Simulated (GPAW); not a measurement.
## Near-edge structure at the Ge K edge of Fe3Ge (Fm-3m)

What does one-electron theory with a core hole give for the Ge K edge of Fe3Ge (Fm-3m)?

Main program and level: GPAW 26.7.0; X-ray absorption from dipole matrix elements to empty bands, plane-wave PAW LDA.

## Step 1: Starting point

It takes space group Fm-3m (No. 225, cubic). Conventional cell: a = 5.751 Å, b = 5.751 Å, c = 5.751 Å, α = 90.00°, β = 90.00°, γ = 90.00°. Nearest to Ge lie 8 Fe at 2.49 Å. Fe has 4 Ge at 2.49 Å and 4 Fe at 2.49 Å nearest. Fe has 8 Fe at 2.49 Å nearest. Farther neighbours are not listed.

As a file:

```
Ge Fe
1.0
     0.00000    2.87559    2.87559
     2.87559    0.00000    2.87559
     2.87559    2.87559    0.00000
Ge Fe
1 3
Direct
  0.00000 0.00000 0.00000
  0.75000 0.75000 0.75000
  0.25000 0.25000 0.25000
  0.50000 0.50000 0.50000
```

## Step 2: Ground state of the crystal

The ground state comes first: it tells whether the system has a gap, which decides how the excited electron is treated.

Contents of scf.py:

```python
import numpy as np
from ase import Atoms
from ase.parallel import parprint, paropen
from gpaw import GPAW, PW, FermiDirac, Mixer, MixerDif, setup_paths
from gpaw.test import gen
setup_paths.insert(0, '.')
gen('Ge', name='nch1s', xcname='LDA', corehole=(1, 0, 0), write_xml=True)
from gpaw.mpi import world
world.barrier()

atoms = Atoms('GeFe3',
    cell=[[0, 2.87558543, 2.87558543],
     [2.87558543, 0, 2.87558543],
     [2.87558543, 2.87558543, 0]],
    scaled_positions=[[0, 0, 0],
     [0.75, 0.75, 0.75],
     [0.25, 0.25, 0.25],
     [0.5, 0.5, 0.5]],
    magmoms=[0.0, 4.0, 4.0, 4.0],
    pbc=True)
atoms.calc = calc = GPAW(legacy_gpaw=True, mode=PW(430), xc='LDA', setups={0: 'nch1s'},
    kpts={'size': (8, 8, 8), 'gamma': True}, occupations=FermiDirac(0.05),
    charge=0, mixer=MixerDif(0.05, 8, 50), maxiter=150,
    convergence={'density': 0.0001}, txt='scf.txt')
energy = atoms.get_potential_energy() + calc.get_reference_energy()
ef = calc.get_fermi_level()
out = dict(energy=energy, fermi=ef, forces=atoms.get_forces().tolist(), magmoms=atoms.get_magnetic_moments().tolist())
parprint(f'all-electron energy {energy:.4f} eV, Fermi level {ef:.4f} eV')
ev = np.array([[calc.get_eigenvalues(k, s) for k in range(len(calc.get_ibz_k_points()))] for s in range(calc.get_number_of_spins())])
out['homo'], out['lumo'], out['counts'] = ev[ev < ef].max(), ev[ev > ef].min(), sorted(set((ev < ef).sum((0, 2)).tolist()))
out['filled'] = (ev[:, 0] < ef).sum(1).tolist()
import json
with paropen('out.json', 'w') as f:
    json.dump(out, f)
```

On the command line:

```console
> OMP_NUM_THREADS=1 mpirun -n 4 gpaw python scf.py
```

Numbers of over 12 decimals in the logs are rounded to 6 here.

Log:

```text
Input parameters:
  convergence: {density: 0.0001}
  kpts: {gamma: True,
         size: (8, 8, 8)}
  maxiter: 150
  mixer: {backend: pulay,
          beta: 0.05,
          method: difference,
          nmaxold: 8,
          weight: 50}
  mode: {ecut: 430.0,
         name: pw}
  occupations: {fixmagmom: False,
                name: fermi-dirac,
                width: 0.05}
  setups: {0: nch1s}

Initialize ...

[... PAW data sets ...]

Reference energy: -160691.635829  # eV

Spin-polarized calculation.
Initial magnetic moment: 12.000000

[... convergence settings ...]
Symmetries present (total): 48
  [... symmetry matrices ...]

512 k-points: 8 x 8 x 8 Monkhorst-Pack grid + [1/16,1/16,1/16]
29 k-points in the irreducible part of the Brillouin zone
       k-points in crystal coordinates                weights
   0:     0.00000000    0.00000000    0.00000000          1/512
   1:     0.12500000    0.12500000    0.00000000          6/512
   2:     0.12500000    0.12500000    0.12500000          8/512
   3:     0.25000000    0.12500000    0.12500000         12/512
   4:     0.25000000    0.25000000    0.00000000          6/512
   5:     0.25000000    0.25000000    0.12500000         24/512
   6:     0.25000000    0.25000000    0.25000000          8/512
   7:     0.37500000    0.25000000   -0.37500000         24/512
   8:     0.37500000    0.25000000    0.12500000         24/512
   9:     0.37500000    0.25000000    0.25000000         24/512
          ...
  28:     0.50000000    0.50000000    0.50000000          4/512

Wave functions: Plane wave expansion
  Cutoff energy: 430.000 eV
  Number of coefficients (min, max): 941, 982
  Pulay-stress correction: 0.000000 eV/Ang^3 (de/decut=0.000000)
  Using FFTW library
  Wavefunction extrapolation:
    Improved wavefunction reuse through dual PAW basis

Occupation numbers: Fermi-Dirac:
  width: 0.0500  # eV

Eigensolver
   Davidson(niter=2)

Densities:
  Coarse grid: 20*20*20 grid
  Fine grid: 40*40*40 grid
  Total Charge: 0.000000

Density mixing:
  Method: difference
  Backend: pulay
  Linear mixing parameter: 0.05
  old densities: 8
  Width of damping distribution: 1.1
  Damping of long wavelength oscillations: 50

[... Hamiltonian set-up ...]
Number of atoms: 4
Number of atomic orbitals: 31
Number of bands in calculation: 28
Number of valence electrons: 28
Bands to converge: occupied

... initialized

Initializing position-dependent things.

Density initialized from atomic densities
Creating initial wave functions:
  28 bands from LCAO basis set

                    Fe

                Fe

           Fe

       Ge

Atomic positions and initial magnetic moments

Positions:
   0 Ge     0.000000    0.000000    0.000000    ( 0.0000,  0.0000,  0.0000)
   1 Fe     4.313378    4.313378    4.313378    ( 0.0000,  0.0000,  4.0000)
   2 Fe     1.437793    1.437793    1.437793    ( 0.0000,  0.0000,  4.0000)
   3 Fe     2.875585    2.875585    2.875585    ( 0.0000,  0.0000,  4.0000)

Unit cell:
           periodic     x           y           z      points  spacing
  1. axis:    yes    0.000000    2.875585    2.875585    20     0.1660
  2. axis:    yes    2.875585    0.000000    2.875585    20     0.1660
  3. axis:    yes    2.875585    2.875585    0.000000    20     0.1660

  Lengths:   4.066692   4.066692   4.066692
  Angles:   60.000000  60.000000  60.000000

Effective grid spacing dv^(1/3) = 0.1812

iter:   1   -34.223301                   +12.0203
iter:   2   -35.520281   -0.54  -1.43    +8.8858
iter:   3   -35.828286   -1.31  -1.42    +6.2343
iter:   4   -35.831688   -1.63  -1.51    +6.0663
iter:   5   -35.869516   -2.12  -1.71    +5.8270
iter:   6   -35.821948   -2.55  -1.83    +5.9153
iter:   7   -35.891037   -1.88  -1.89    +5.8684
iter:   8   -35.840799   -2.84  -1.84    +5.8440
iter:   9   -35.828185   -2.91  -2.07    +5.7619
iter:  10   -35.828812c  -3.46  -2.78    +5.9458
[... 53 further cycles ...]
iter:  64   -35.850374c  -6.95  -3.71    +5.1866
iter:  65   -35.850380c  -6.71  -3.68    +5.1869
iter:  66   -35.850379c  -7.12  -3.90    +5.1860
iter:  67   -35.850424c  -6.90  -3.92    +5.1857
iter:  68   -35.850488c  -6.56  -4.37c   +5.1821
iter:  69   -35.850502c  -5.51  -4.57c   +5.1792
iter:  70   -35.850486c  -6.92  -3.54    +5.1799
iter:  71   -35.850488c  -6.47  -3.69    +5.1796
iter:  72   -35.850499c  -6.97  -3.89    +5.1790
iter:  73   -35.850502c  -7.79c -4.11c   +5.1789

Converged after 73 iterations.

Dipole moment: (-0.000000, -0.000000, -0.000000) |e|*Ang

Total magnetic moment: (0.000000, 0.000000, 5.178859)
Local magnetic moments:
   0 Ge ( 0.000000,  0.000000, -0.028949)
   1 Fe ( 0.000000,  0.000000,  1.349618)
   2 Fe ( 0.000000,  0.000000,  1.349618)
   3 Fe ( 0.000000,  0.000000,  2.511983)

Energy contributions relative to reference atoms: (reference = -160691.635829)

Kinetic:        +32.188147
Potential:      -25.820679
External:        +0.000000
XC:             -42.610037
Entropy (-ST):   -0.028638
Local:           +0.406387
SIC:             +0.000000
--------------------------
Free energy:    -35.864821
Extrapolated:   -35.850502

Spin contamination: 0.146222 electrons
Showing only first 2 kpts
                      Up                     Down
 Kpt  Band  Eigenvalues  Occupancy  Eigenvalues  Occupancy
  0    12      9.90230    1.00000     11.66785    0.00000
  0    13      9.90230    1.00000     11.66785    0.00000
  0    14     10.20072    0.99886     11.68212    0.00000
  0    15     10.20072    0.99886     11.68212    0.00000

  1    12      9.65327    1.00000     11.54334    0.00000
  1    13      9.69360    1.00000     11.67571    0.00000
  1    14     10.19520    0.99898     11.68013    0.00000
  1    15     10.20327    0.99880     11.73579    0.00000

Fermi level: 10.53938

No gap
No difference between direct/indirect transitions

Forces in eV/Ang:
  0 Ge    0.00000    0.00000   -0.00000
  1 Fe    0.00000   -0.00000    0.00000
  2 Fe    0.00000    0.00000    0.00000
  3 Fe   -0.00000    0.00000   -0.00000
Scalar-relativistic atomic LDA calculation for Ge (Germanium, Z=32)
Core hole in 1s state (1s occupation: 2.0)
600 radial gridpoints.
|------------------------------------------------|
|------------------------------------------------|
[... the atom generator's iteration count ...]

Energy contributions:
-------------------------
Kinetic:    +2131.696277
XC:           -76.507741
Potential:  -4150.554705
-------------------------
Total:      -2095.366170

state      eigenvalue         ekin         rmax
-----------------------------------------------
1s^2.0 :  -401.842866   515.090131        0.031
2s^2.0 :   -50.305902    98.964053        0.176
2p^6.0 :   -44.029760    96.564637        0.141
3s^2.0 :    -6.161413    22.614711        0.543
3p^6.0 :    -4.240727    20.252387        0.543
3d^10.0:    -1.086330    14.971427        0.502
4s^2.0 :    -0.438785     2.517022        1.731
4p^2.0 :    -0.148734     1.354017        2.197
-----------------------------------------------
(units: Bohr and Hartree)

Generating PAW setup
Kinetic energy of the core from tauc = 2147.271331364656
Cutoffs:
rc(s)=1.900
rc(p)=1.900
rc(d)=1.900
rc(vbar)=1.710
rc(comp)=1.900
rc(nct)=1.900

Kinetic energy of the core states: 2123.954199
Charge: 0.0
Core electrons: 28.0
Valence electrons: 4.0
Pseudo-core charge: 2.362372
Shape function alpha=2.770
Pseudo-electron charge 6.607509
state    eigenvalue         norm
--------------------------------
4s(2) :    -0.438785     1.111852
*s    :     0.561215
4p(2) :    -0.148734     1.010717
*p    :     0.851266
*d    :     0.000000
--------------------------------

Diagonalizing with gridspacing h=0.050

state   all-electron     PAW
-------------------------------
4s:      -0.438785    -0.439067
4p:      -0.148734    -0.148919
*d:                    0.033272
*f:                    0.068661
-------------------------------
all-electron energy -160727.4863 eV, Fermi level 10.5394 eV
```

The job ended after 43 s (4 MPI ranks of Arm Neoverse V1, shared host; peak memory 0.23 GiB; 2.8 min of CPU time).

The mesh shows no gap, so the system is treated as a metal and the core electron is put at the Fermi level (neutral cell).

Site moments (μB): -0.03, 1.35, 1.35, 2.51.

## Step 3: Spectrum without a core hole, 

This cheap baseline ignores the attraction of the hole: it shows the absorber's empty states as they are in the ground state. The data set with a hole of occupation 0 only carries the core orbital.

Contents of xas.py:

```python
import numpy as np
from ase import Atoms
from ase.parallel import parprint, paropen
from gpaw import GPAW, PW, FermiDirac, Mixer, MixerDif, setup_paths
from gpaw.test import gen
setup_paths.insert(0, '.')
gen('Ge', name='nch1s', xcname='LDA', corehole=(1, 0, 0), write_xml=True)
from gpaw.mpi import world
world.barrier()

atoms = Atoms('GeFe3',
    cell=[[0, 2.87558543, 2.87558543],
     [2.87558543, 0, 2.87558543],
     [2.87558543, 2.87558543, 0]],
    scaled_positions=[[0, 0, 0],
     [0.75, 0.75, 0.75],
     [0.25, 0.25, 0.25],
     [0.5, 0.5, 0.5]],
    magmoms=[0.0, 4.0, 4.0, 4.0],
    pbc=True)
atoms.calc = calc = GPAW(legacy_gpaw=True, mode=PW(430), xc='LDA', setups={0: 'nch1s'},
    kpts={'size': (10, 10, 10), 'gamma': True}, occupations=FermiDirac(0.1),
    charge=0, mixer=MixerDif(0.05, 8, 50), maxiter=150,
    convergence={'density': 0.0001}, txt='scf.txt')
energy = atoms.get_potential_energy() + calc.get_reference_energy()
ef = calc.get_fermi_level()
out = dict(energy=energy, fermi=ef, forces=atoms.get_forces().tolist(), magmoms=atoms.get_magnetic_moments().tolist())
parprint(f'all-electron energy {energy:.4f} eV, Fermi level {ef:.4f} eV')
ev = np.array([[calc.get_eigenvalues(k, s) for k in range(len(calc.get_ibz_k_points()))] for s in range(calc.get_number_of_spins())])
out['homo'], out['lumo'], out['counts'] = ev[ev < ef].max(), ev[ev > ef].min(), sorted(set((ev < ef).sum((0, 2)).tolist()))
out['filled'] = (ev[:, 0] < ef).sum(1).tolist()

from ase.units import Ha
from gpaw.xas import dipole_matrix_elements
nb = int(calc.get_number_of_electrons() / 2) + 47
top = nb
nscf = calc.fixed_density(kpts={'size': (5, 5, 5), 'gamma': True},
    convergence={'eigenstates': 1.0}, txt='nscf.txt')
nscf.diagonalize_full_hamiltonian(nbands=nb)
cell = atoms.cell.array
ops = [cell.T @ U.T @ np.linalg.inv(cell.T) for U in nscf.wfs.kd.symmetry.op_scc]
E = np.arange(-25, 34, 0.1)
fwhm = np.interp(E, [4, 25], [1.96, 3.5])
Y, X, zero, highest = 0, 0, 1e9, 1e9
for spin in range(nscf.get_number_of_spins()):
    wfs = nscf.wfs
    A = dipole_matrix_elements(wfs.setups[0])
    eps = np.zeros((wfs.kd.nibzkpts, nb))
    d = np.zeros((3, A.shape[1], wfs.kd.nibzkpts, nb), complex)
    for kpt in wfs.kpt_u:
        if kpt.s == spin and 0 in kpt.P_ani:
            eps[kpt.k] = kpt.eps_n * Ha
            d[:, :, kpt.k] = (kpt.weight * wfs.nspins / 2) ** 0.5 * np.inner(A, kpt.P_ani[0])
    world.sum(eps)
    world.sum(d)
    T = np.einsum('amkn,bmkn->abkn', d, d.conj()).real
    T = sum(np.einsum('ai,ijkn,bj->abkn', R, T, R) for R in ops) / len(ops)
    empty = eps > ef
    zero, highest = min(zero, eps[empty].min()), min(highest, eps[:, top - 1].min())
    lines = [(eps, T, empty)] if spin == 0 else lines + [(eps, T, empty)]
for eps, T, empty in lines:
    f = np.einsum('aakn->akn', T).reshape(3, -1)
    x = eps.ravel() - zero
    w = np.interp(x, E, fwhm) / 2.35482
    g = np.exp(-0.5 * ((E[:, None] - x) / w) ** 2) / (w * (2 * np.pi) ** 0.5)
    Y = Y + (f * empty.ravel()) @ g.T
    X = X + (f * ~empty.ravel()) @ g.T
out.update(E=E.round(2).tolist(), xas=Y.tolist(), xes=X.tolist(), zero=zero, valid=highest - zero, nk=len(eps), nb=nb)
for i in range(0, len(E), 10):
    parprint(f'{E[i]:7.2f}', *(f'{v:10.3e}' for v in Y[:, i]))
import json
with paropen('out.json', 'w') as f:
    json.dump(out, f)
```

On the command line:

```console
> OMP_NUM_THREADS=1 mpirun -n 4 gpaw python xas.py
```

Log:

```text
Input parameters:
  convergence: {density: 0.0001}
  kpts: {gamma: True,
         size: (10, 10, 10)}
  maxiter: 150
  mixer: {backend: pulay,
          beta: 0.05,
          method: difference,
          nmaxold: 8,
          weight: 50}
  mode: {ecut: 430.0,
         name: pw}
  occupations: {fixmagmom: False,
                name: fermi-dirac,
                width: 0.1}
  setups: {0: nch1s}

Initialize ...

[...]
SIC:             +0.000000
--------------------------
Free energy:    -36.094375
Extrapolated:   -36.032456

Spin contamination: 0.139634 electrons
Showing only first 2 kpts
                      Up                     Down
 Kpt  Band  Eigenvalues  Occupancy  Eigenvalues  Occupancy
[...]
1    14     10.12263    0.98471     11.68802    0.00001
  1    15     10.15546    0.97889     11.72600    0.00001

Fermi level: 10.53915

No gap
No difference between direct/indirect transitions
[key lines of the parts left out:]
Converged after 4 iterations.
Dipole moment: (0.000000, 0.000000, 0.000000) |e|*Ang
```

Elapsed: 1.9 min, on 4 MPI ranks; peak memory 0.23 GiB.

The run ended with an error.

The program stopped, so this step gives no result.

## Step 4: Reference energy of the supercell

The photon energy needs a difference of total energies, so the cell and mesh of the coming hole run are first run without a hole.

Changes to scf.py since step 2:

```diff
@@ -10,14 +10,34 @@
 
-atoms = Atoms('GeFe3',
-    cell=[[0, 2.87558543, 2.87558543],
-     [2.87558543, 0, 2.87558543],
-     [2.87558543, 2.87558543, 0]],
+atoms = Atoms('Ge6Fe18',
+    cell=[[5.75117086, -2.87558543, -2.87558543],
+     [-2.87558543, 5.75117086, -2.87558543],
+     [2.87558543, 5.75117086, 2.87558543]],
     scaled_positions=[[0, 0, 0],
-     [0.75, 0.75, 0.75],
-     [0.25, 0.25, 0.25],
-     [0.5, 0.5, 0.5]],
-    magmoms=[0.0, 4.0, 4.0, 4.0],
+     [0.33333333, 0.16666667, 0.5],
+     [0.66666667, 0.33333333, 0],
+     [0.33333333, 0.66666667, 0],
+     [0.66666667, 0.83333333, 0.5],
+     [0, 0.5, 0.5],
+     [0, 0.625, 0.125],
+     [0.33333333, 0.79166667, 0.625],
+     [0.66666667, 0.95833333, 0.125],
+     [0.33333333, 0.29166667, 0.125],
+     [0.66666667, 0.45833333, 0.625],
+     [0, 0.125, 0.625],
+     [0, 0.875, 0.375],
+     [0.33333333, 0.04166667, 0.875],
+     [0.66666667, 0.20833333, 0.375],
+     [0.33333333, 0.54166667, 0.375],
+     [0.66666667, 0.70833333, 0.875],
+     [0, 0.375, 0.875],
+     [0, 0.75, 0.75],
+     [0.33333333, 0.91666667, 0.25],
+     [0.66666667, 0.08333333, 0.75],
+     [0.33333333, 0.41666667, 0.75],
+     [0.66666667, 0.58333333, 0.25],
+     [0, 0.25, 0.25]],
+    magmoms=[0.0, 0.0, 0.0, 0.0, 0.0, 0.0, 4.0, 4.0, 4.0, 4.0, 4.0, 4.0, 4.0, 4.0, 4.0, 4.0, 4.0, 4.0, 4.0, 4.0, 4.0, 4.0, 4.0, 4.0],
     pbc=True)
 atoms.calc = calc = GPAW(legacy_gpaw=True, mode=PW(430), xc='LDA', setups={0: 'nch1s'},
-    kpts={'size': (8, 8, 8), 'gamma': True}, occupations=FermiDirac(0.05),
+    kpts={'size': (3, 3, 3), 'gamma': True}, occupations=FermiDirac(0.1),
     charge=0, mixer=MixerDif(0.05, 8, 50), maxiter=150,
```

On the command line:

```console
> OMP_NUM_THREADS=1 mpirun -n 4 gpaw python scf.py
```

Log:

```text
Input parameters:
  convergence: {density: 0.0001}
  kpts: {gamma: True,
         size: (3, 3, 3)}
  maxiter: 150
  mixer: {backend: pulay,
          beta: 0.05,
          method: difference,
          nmaxold: 8,
          weight: 50}
  mode: {ecut: 430.0,
         name: pw}
  occupations: {fixmagmom: False,
                name: fermi-dirac,
                width: 0.1}
  setups: {0: nch1s}

Initialize ...

[...]
4s(2) :    -0.438785     1.111852
*s    :     0.561215
4p(2) :    -0.148734     1.010717
*p    :     0.851266
*d    :     0.000000
--------------------------------

Diagonalizing with gridspacing h=0.050

state   all-electron     PAW
-------------------------------
4s:      -0.438785    -0.439067
4p:      -0.148734    -0.148919
*d:                    0.033272
*f:                    0.068661
-------------------------------
all-electron energy -964364.9681 eV, Fermi level 10.5417 eV
[key lines of the parts left out:]
Converged after 48 iterations.
Dipole moment: (0.000000, 0.000000, 0.000000) |e|*Ang
Free energy:   -215.500891
Fermi level: 10.54175
```

Wall time 11 min (4 MPI ranks); peak memory 0.53 GiB.

Reference energy: -964364.968 eV with the cores included.

(Part 1 of 3 ends here.)

[Banner, clock and machine lines of the logs are left out without a mark of their own.]

[Logs are printed without paths, hosts, clocks, repeated set-up lines and the standing remarks that a program may print on its own settings, such as how far it seeks lower states.]

[Hosts, paths, dates, database ids (printed as entryN), source tags and the programs' standing remarks are cut or masked in the printed files.]

[Lists of maxima count a maximum above −3 eV only where it reaches 4 % of the highest in the window and stands out from its surroundings by 2 % of it (1.5 % where it reaches 55 %); shoulders and weaker maxima are passed over, and of the rest the first, up to two pre-edge ones and the few strongest are named.]
